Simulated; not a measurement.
# Calculated records

### AlCl3 bilayer (AB) in a perpendicular field

The cell holds 16 atoms: 12 Cl and 4 Al. Cell: a = 5.942 Å, b = 5.942 Å, c = 26.562 Å, α = 90.0°, β = 90.0°, γ = 120.0°. Regions: layer 1: AlCl3, 8 atoms (6 Cl and 2 Al); layer 2: AlCl3, 8 atoms (6 Cl and 2 Al). Vacuum lies along c.

* method: plane-wave DFT, PBE-D4, built-in PAW (and 2 further levels or steps)
* program: unnamed code
* settings of one run: cutoff 420 eV, 12×12×1 k-mesh, Fermi-Dirac occupations, smearing width 0.05 eV, 2 layers, stack AlCl3 bilayer (AB), PAW set soft 2
* cost: 10 runs, 7.3 min in all on 4 threads of Intel Xeon Platinum 8488C (Sapphire Rapids), shared host (the runs of this entry)
* notes: The program’s warnings: xc potential rough in thin density. Semilocal functionals give gaps that are too small, and excitons are not included.
* gap without field: 5.47 eV
* ionisation energy, upper face: 7.90 eV
* electron affinity, upper face: 2.43 eV
* equivalent conductor thickness, atoms held: 7.64 Å
* equivalent conductor thickness, atoms relaxed: 8.37 Å

The induced dipole equals that of a perfect conductor 7.64 Å thick, while the outer atoms lie 8.56 Å apart; an out-of-plane ε follows only once a thickness t is chosen, by 1 − 1/ε = 7.64 Å / t. The gap goes from 5.47 eV to 4.41 eV at 0.5 V/Å. In a field the lowest empty level of a wide-gap layer can be a state in the vacuum, whose place depends on the cell.

[Hosts, paths, dates, database ids (printed as entryN), source tags and the programs' standing remarks are cut or masked in the printed files.]

[Maps of the electrostatic potential energy from the program leave out the sawtooth potential of an applied field or a dipole correction, so their vacuum need not be flat; planar profiles and work functions include it.]
